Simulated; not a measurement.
# Stack of 1T-ZrSSe under 1T-ZnBr2, shifted by two thirds of the diagonal in a perpendicular field, part 2 of 3

Aim: how the stack of 1T-ZrSSe under 1T-ZnBr2, shifted by two thirds of the diagonal screens a field along its normal, and what the field does to its bands. A positive field points along +c.

Plane-wave DFT, PBE-D3(BJ), built-in PAW.

So far. Step 2 (Relaxation): The lattice constant a goes from 3.527 to 3.714 Å.

### 3. Atoms held, field 0, start network

A sawtooth potential applies the field, turning back in the middle of the vacuum. With the dipole correction the typed value is the field outside the slab. The induced dipole is small, so the SCF threshold is tight.

The cell differs from the one that the last finished run ended in (c 49.429 → 27.632 Å).

Input file input.yaml:

```yaml
crystal:
  lattice:
    - [3.7142052652, 0.0, 0.0]
    - [-1.8571026326, 3.2165961145, 0.0]
    - [0.0, 0.0, 27.6319690172]
  atoms:
    - { symbol: Se, position: [0.6666666667, 0.3333333333, 0.3257096877] }
    - { symbol: Zr, position: [0.0, 0.0, 0.3851371422] }
    - { symbol: S, position: [0.3333333333, 0.6666666667, 0.4354673596] }
    - { symbol: Br, position: [0.3333333333, 0.6666666667, 0.5655879557] }
    - { symbol: Zn, position: [0.6666666667, 0.3333333333, 0.619880852] }
    - { symbol: Br, position: [0.0, 0.0, 0.6742903123] }
kpoints:
  mp_grid: { grid: [18, 18, 1] }
  band_path:
    path: [[0, 0, 0], [0.5, 0, 0], [0.33333333, 0.33333333, 0], [0, 0, 0]]
    npoints: 16
hamiltonian:
  xc: pbe
  dispersion: d3bj
scf:
  occupations: { method: fermi_dirac, width: 0.02585 }
  convergence: { dr2_threshold: 1.0e-10 }
efield:
  axis: 3
  dipole_correction: true
  ramp_position: 0.97
  ramp_width: 0.06
  amplitude: 0
output:
  dos: { projected: true, e_range: [-6, 5] }
  write_potential: true
  write_density: true
  volumetric_format: npy
  elf: true
```

Command:

```bash
$ dft run input.yaml --threads 4 --pin off --max-ram 6144MiB --backend cpu --events-out ev --progress --plain --runs-dir out
```

Numbers of over 12 decimals in the logs are rounded to 6 here.

What it wrote:

```text
[...]
Crystal: 6 atoms, lattice volume = 330.122 Å³
Basis set: ecut = 420 eV, 6513 PW (Γ)
Bands: 36, of which v1, the nominal top of the filled ones, is band 30 counted from 1 (29 counted from 0)
Symmetry: 6 space group operations
[...]
k-points: 37 of 324 (time reversal used)
[...]
SCF iter   1: F=—  HF=-19448.732046 eV  |F-HF|=—  |Δ(HF+E_count)|=         —  Δρ=9.86e-4  dr2=1.47e-2  ethr=1.77e-3  p=0.000 e·Å  D=1.03e-4 V/Å  ΔV_dip=-0.00 eV  dr2_dipole=2.74e-3  V_vac-E_F(+/−)=5.43/5.44 eV  ⟨swp⟩=11.7  Hψ=7163  notcnv=0  defer=1
efield: sawtooth ramp at fractional position 0.9700 (set: `efield.ramp_position`, or a place that a band, a saddle search or an elastic batch's reference lends), width 0.0600; the density the first Hamiltonian is built on has a dipole p = 0.000 e·Å; the dipole correction subtracts the counter field D = 1.03e-4 V/Å, which shifts the + side's vacuum level by -0.00 eV against the − side's; the planar-averaged density in the ramp window peaks in size at 7.3e-6 e/Å³
[...]
SCF iter   2: F=—  HF=-19448.736626 eV  |F-HF|=—  |Δ(HF+E_count)|=   4.58e-3  Δρ=7.65e-4  dr2=8.35e-3  ethr=2.45e-5  p=0.016 e·Å  D=8.76e-3 V/Å  ΔV_dip=-0.24 eV  dr2_dipole=1.34e-3  V_vac-E_F(+/−)=5.31/5.55 eV  ⟨swp⟩=3.0  Hψ=2771  notcnv=0  defer=64
[...]
SCF iter  12: F=-19448.736411 eV  HF=-19448.736411 eV  |F-HF|=1.09e-11  |Δ(HF+E_count)|=  1.09e-11  Δρ=3.49e-8  dr2=8.56e-12  ethr=1.00e-12  p=0.010 e·Å  D=5.58e-3 V/Å  ΔV_dip=-0.15 eV  dr2_dipole=9.32e-13  V_vac-E_F(+/−)=5.36/5.52 eV  ⟨swp⟩=2.2  Hψ=2559  notcnv=0
SCF 1 converged in 12 iterations: F = -19448.736411 eV  dr2 = 8.56e-12
[...]
NSCF: frozen V_eff on 49 k-points
efield: sawtooth ramp at fractional position 0.9700 (kept from the solve that this one continues, or follows in the run), width 0.0600; the density the first Hamiltonian is built on has a dipole p = 0.010 e·Å; the dipole correction subtracts the counter field D = 5.58e-3 V/Å, which shifts the + side's vacuum level by -0.15 eV against the − side's; the planar-averaged density in the ramp window peaks in size at 7.0e-6 e/Å³
WARN: The output density's exchange-correlation potential varies sharply where the density is thin. Do not read a vacuum level from v_tot or v_xc, or from such a field of the output density. On a cell that repeats whose density bears no net charge and no dipole along the vacuum's axis use v_es (v_loc + v_h of the components); under efield.dipole_correction with no amplitude use v_es + v_field, which holds any externa [...]
SCF converged after 12 iterations
Free energy (F): -19448.736411 eV
[...]
Internal energy: -19448.736411 eV  (E = F + TS)
E sigma→0 (E₀):  -19448.736411 eV
Entropy (-TS):   -0.000000 eV (-0.000 meV/atom)
Fermi energy:    0.035847 eV
Dipole field:    D = 0.005584 V/Å  (p = 0.010187 e·Å, saw-weighted, corrected)
Work function:   Φ+ = 5.3638 eV   Φ− = 5.5181 eV
Levels:          The Fermi level and band energies are counted from a zero that moves with the ramp; work functions are not
[...]
--- Band table (eV; the first three rows and the last of 37) ---
  k-point 0: bands = [... 26 lower, -1.5406, -1.4038, -0.2899, -0.2899, 0.9626, 0.9626, 1.7040, 2.2533, ... 2 higher]
  k-point 1: bands = [... 26 lower, -1.5313, -1.3325, -0.5539, -0.4084, 1.0190, 1.0981, 1.7756, 2.3751, ... 2 higher]
  k-point 2: bands = [... 26 lower, -1.5280, -1.2884, -1.0221, -0.6569, 1.0334, 1.3936, 1.9555, 2.6552, ... 2 higher]
  k-point 36: bands = [... 26 lower, -2.3020, -2.2777, -2.1881, -2.0299, 1.7080, 2.1989, 2.4741, 2.7137, ... 2 higher]
```

Run time: 49 s. Hardware: 4 threads of Intel Xeon at 2.50GHz (Skylake/Cascade Lake), shared host; peak memory 0.98 GiB.

In the SCF lines HF is the Harris–Foulkes energy and dr2 the Hartree energy of the density residual, in eV; the loop may stop once dr2 is under the threshold and the program's other checks hold. Hψ counts applications of the Hamiltonian.

Numbers from this step:

* dipole along the normal: 0.01019 e·Å
* gap along the path: 0.6795 eV
* smallest direct gap along the path: 1.252 eV
* step between the vacuum levels: -0.1543 eV
* ionisation energy, upper face: 5.690 eV
* electron affinity, upper face: 5.010 eV
* ionisation energy, lower face: 5.844 eV
* gap, the smaller of path and mesh: 0.6795 eV

Running mean over a fixed 2.7 Å (it still follows the layers) of the planar mean; the ramp of the sawtooth is left out. Electron's electrostatic potential energy less the Fermi level against z:

```
z (Å)  electron's electrostatic potential energy less the Fermi level (eV)
    4                                                                 5.52
    5                                                                 5.52
    6                                                                 5.48
    7                                                                 4.73
    8                                                                 1.88
    9                                                                -2.38
   10                                                                -7.20
   11                                                                -8.24
   12                                                                -4.44
   13                                                                0.946
   14                                                                 2.54
   15                                                                -1.61
   16                                                                -5.13
   17                                                                -5.60
   18                                                                -5.77
   19                                                                -2.38
   20                                                                 1.86
   21                                                                 5.14
   22                                                                 5.35
   23                                                                 5.36
   24                                                                 5.36
```

The density of states has structure finer than the step of the table below, so its rows give means over 0.25 eV, whole bins alone (the curve runs from -6 to 2.35 eV). Peaks (eV: height): -3.790: 12.0, -3.660: 13.5, -3.160: 12.0, -3.020: 19.1, -2.880: 10.4, -2.140: 24.7, -1.730: 12.4.

Density of states against energy, zero at the Fermi level of the run, which the smearing sets inside the gap; means over each step:

```
energy (eV)  density of states (states/eV a cell)
      -5.75                                  2.89
      -5.50                                  2.66
      -5.25                                  1.06
      -5.00                                 0.988
      -4.75                                  2.73
      -4.50                                  3.65
      -4.25                                  4.44
      -4.00                                  3.85
      -3.75                                  8.44
      -3.50                                  5.28
      -3.25                                  7.10
      -3.00                                  8.11
      -2.75                                  6.70
      -2.50                                  4.71
      -2.25                                  8.39
      -2.00                                  7.26
      -1.75                                  7.74
      -1.50                                  4.14
      -1.25                                  2.54
      -1.00                                  2.31
      -0.75                                 0.449
      -0.50                                 0.309
      -0.25                                0.0170
       0.00                                     0
       0.25                                0.0413
       0.50                                  1.24
       0.75                                  1.59
       1.00                                  2.75
       1.25                                  2.04
       1.50                                  1.47
       1.75                                  1.50
       2.00                                  3.06
```

Projected DOS per atom over height of the atomic layer and energy from the Fermi level. Layers: Se Zr S Br Zn Br from below.

Ten even steps from '_' (0.00 states/eV) to '@' (2.72 states/eV), each cell a mean:
```
..##____::__
__==________
__==________
__##________
__==________
____________
____________
____________
::__..______
++..--______
##..--==__==
==..::@@__@@
==....**__##
==--++--__==
--**@@++__++
--::==++__++
----++--__::
..--==::__::
__..::--__--
______..__..
______------
______::--::
```
Columns: height of the atomic layer (Å) from 9 to 18.6 (not evenly spaced); rows upwards: energy from the Fermi level (eV) from -5.96 to 2.32.

The electronic bands at the labelled points (eV, zero at the Fermi level of the run, which the smearing sets inside the gap):

```
  point  band 27  band 28  band 29  band 30  band 31  band 32  band 33  band 34
      Γ    -1.58    -1.44    -0.33    -0.33     0.93     0.93     1.67     2.22
halfway    -2.27    -1.65    -1.23    -1.10     0.71     2.08     2.35     2.82
      M    -2.15    -1.81    -1.74    -1.34     0.35     1.89     2.55     2.86
halfway    -2.36    -2.22    -2.04    -1.81     1.07     2.40     2.45     2.61
      K    -2.34    -2.31    -2.22    -2.07     1.67     2.16     2.44     2.68
halfway    -2.22    -2.00    -1.85    -1.12     1.23     1.67     2.67     2.98
      Γ    -1.58    -1.44    -0.33    -0.33     0.93     0.93     1.67     2.22
```

Electrostatic potential energy in the ca plane at fractional y = 0.000, with atoms of Zr and Br within 0.2 Å of it. With pseudopotentials it is smooth inside the atoms' cores, unlike the true potential.

Ten even steps from '0' (-64 eV) to '9' (6 eV), each cell a mean:
```
99999999998500027899999999999999961002899999
99999999998742358999999999999999985236999999
99999999999877788999999999999999998889999999
99999999999998899999999999999999999999999999
99999999889999999999999999988988899999999999
99999999889999999999999999989998999999999999
99999999999888889999999999999999999999999999
99999999999865578999999999999999997668999999
99999999998620147899999999999999972004899999
99999999998400016899999999999999960001799999
```
Columns run along c (16.0 Å, from fractional 0.21 to 0.79 of the cell; values clipped at the 3rd and 97th percentile), rows up along a (3.7 Å). Atoms in or near the plane, at fractional coordinates: Zr at (0.39, 0.00), Br at (0.67, 0.00).

Valence density in the ca plane at fractional y = 0.000, with atoms of Zr and Br within 0.2 Å of it. It is the smooth field of the valence electrons, not physical close to the nuclei.

Values in e/Å³, 6 rows by 16 columns, each cell a mean:
```
0.0 0.0 0.0 0.0 0.0 0.0 0.0 0.1 2.3 2.3 0.1 0.0 0.0 0.0 0.0 0.1
0.0 0.0 0.0 0.0 0.0 0.0 0.1 0.2 0.4 0.5 0.2 0.0 0.0 0.1 0.2 0.1
0.0 0.0 0.0 0.0 0.0 0.0 0.1 0.4 0.2 0.2 0.3 0.1 0.0 0.3 0.4 0.2
0.0 0.0 0.0 0.0 0.0 0.0 0.1 0.3 0.2 0.2 0.3 0.1 0.0 0.2 0.3 0.2
0.0 0.0 0.0 0.0 0.0 0.0 0.1 0.2 0.9 0.9 0.2 0.0 0.0 0.1 0.1 0.1
0.0 0.0 0.0 0.0 0.0 0.0 0.0 0.1 2.6 2.7 0.1 0.0 0.0 0.0 0.0 0.2
```
Columns run along c (16.0 Å, from fractional 0.07 to 0.64 of the cell), rows up along a (3.7 Å). Atoms in or near the plane, at fractional coordinates: Zr at (0.39, 0.00).

ELF in the ca plane at fractional y = 0.000, with atoms of Zr and Br within 0.2 Å of it. It is the smooth field of the valence electrons, not physical close to the nuclei.

Ten even steps from '0' (0.00) to '9' (0.90), each cell a mean:
```
00000000111685683000000000000002695128986310
00000012332378851221000001121101489889975210
00000235665223223665200024565311258998753100
00002467787521247887410147887521124554310000
00012578887642368887510158898521111100000000
00012467887631258887510157888521112221100000
00001356776311125776300035776421136777531000
00000123453246532343100012333211379999874200
00000001111488872110000000000001698459986310
00000000000672483000000000000002794007986310
```
Columns run along c (16.0 Å, from fractional 0.21 to 0.79 of the cell), rows up along a (3.7 Å). Atoms in or near the plane, at fractional coordinates: Zr at (0.39, 0.00), Br at (0.67, 0.00).

The gap is 0.68 eV, with the valence edge 5.69 eV and the conduction edge 5.01 eV under the upper vacuum level.

### 4. Atoms held, field 0.1 V/Å

Changes to input.yaml since step 3:

```diff
@@ -26,7 +26,6 @@
   dipole_correction: true
-  ramp_position: 0.97
-  ramp_width: 0.06
-  amplitude: 0
+  ramp_position: 0.9602
+  ramp_width: 0.0796
+  amplitude: 0.1
 output:
-  dos: { projected: true, e_range: [-6, 5] }
   write_potential: true
@@ -34,2 +33 @@
   volumetric_format: npy
-  elf: true
```

What it wrote:

```text
[...]
Crystal: 6 atoms, lattice volume = 330.122 Å³
Basis set: ecut = 420 eV, 6513 PW (Γ)
Bands: 36, of which v1, the nominal top of the filled ones, is band 30 counted from 1 (29 counted from 0)
Symmetry: 6 space group operations
[...]
k-points: 37 of 324 (time reversal used)
[...]
k-point 0: bands = [... 26 lower, -1.4577, -1.4577, -0.3840, -0.3840, 0.8716, 0.8716, 1.6300, 2.3199, ... 2 higher]
  k-point 1: bands = [... 26 lower, -1.4490, -1.4170, -0.6480, -0.5024, 0.9278, 1.0069, 1.6988, 2.4445, ... 2 higher]
  k-point 2: bands = [... 26 lower, -1.4465, -1.3778, -1.1149, -0.7509, 0.9424, 1.3022, 1.8733, 2.7290, ... 2 higher]
  k-point 36: bands = [... 26 lower, -2.4054, -2.3475, -2.1231, -1.9970, 1.6179, 2.1061, 2.3825, 2.7914, ... 2 higher]
[key lines of the parts left out:]
SCF converged after 14 iterations
Free energy (F): -19448.740660 eV
Fermi energy:    -0.055465 eV
Dipole field:    D = 0.041011 V/Å  (p = 0.074819 e·Å, saw-weighted, corrected)
```

It took 51 s on 4 threads; peak memory 0.96 GiB.

The dipole is 0.0748 e·Å, 0.0646 e·Å from its value without field, and the gap 0.685 eV.

(Part 2 of 3 ends here.)

[Logs are printed without paths, hosts, clocks, repeated set-up lines and the standing remarks that a program may print on its own settings, such as how far it seeks lower states.]

[Hosts, paths, dates, database ids (printed as entryN), source tags and the programs' standing remarks are cut or masked in the printed files.]

[Maps of the electrostatic potential energy from the program leave out the sawtooth potential of an applied field or a dipole correction, so their vacuum need not be flat; planar profiles and work functions include it.]

[The density of states shown here was stored with 400 of the rows of the run's finer table, so its peaks can read low, often by over a quarter, or be missed, and its means over a window can be off by a tenth or more.]
